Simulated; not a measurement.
Computed results, one entry a study.

## How settings change the result for Σ7 (111) twist boundary in Au (42 atoms)

The cell holds 42 atoms: 42 Au. Its edges and angles: a = 7.629 Å, b = 7.629 Å, c = 14.291 Å, α = 90.0°, β = 90.0°, γ = 60.0°. It derives from Au (fcc). fcc Au (a = 4.078 A); two grains turned against each other by 81.79 deg about [111]; 1 x 1 coincidence cells, 1 lattice periods a grain, two boundaries a cell, upper grain shifted by [0.341, 0.386] of the boundary cell and opened by 0.3 A, one atom of each pair nearer than 2.163 A removed; annealed from 300 K for 3 ps and minimised with a classical potential (cell length normal to the plane free). Regions: lower grain, 21 atoms (21 Au); upper grain, 21 atoms (21 Au). The structure's axis is c.

* method: Kohn-Sham DFT, PBE, PAW (set soft_2), plane waves (and 3 further levels or steps)
* program: unnamed code
* settings of one run: cutoff 420 eV, 3×3×1 k-mesh, cold occupations, smearing width 0.15 eV, threads 4, repeats 1×1×1
* cost: 5 runs, 17 min in all on 4 threads of Arm Neoverse V2, shared host (the runs of this entry)
* notes: The program’s warnings: slots ram shed. At 42 atoms the run with support functions medium takes roughly 2.3 times the time of plane waves (whose run also made extra analyses, so the like-for-like ratio is larger), in 26 SCF cycles against 7. 12 levels are partly filled, by over 2 % (on the run’s k-points), as in a metal. The host structure and its lattice constant were typed by rule, without a check against the phase diagram. The levels lack spin–orbit coupling, which is large for the heavy elements here.
* free energy per atom: -13149.2582 eV/atom
* density: 19.07 g/cm³
* pressure: 9.579 GPa
* r.m.s. force component: 0.08912 eV/Å
* wall time of the 5 DFT runs: 17 min

No finished run tests a higher cutoff or a denser k-mesh on its own, so convergence there is open, and in a cell without a clear gap sampling can be the largest error. Of the numerical variants, support functions medium (0.81 %) stays within 1 % of the reference; cutoff 200 eV (345 %) lies over 1 %. Among the changes of functional, dispersion, potentials or spin set against this reference, functional r2SCAN (500 eV) moves the forces most, by 5.0 meV/Å r.m.s. (5.6 %).

[Hosts, paths, dates, database ids (printed as entryN), source tags and the programs' standing remarks are cut or masked in the printed files.]
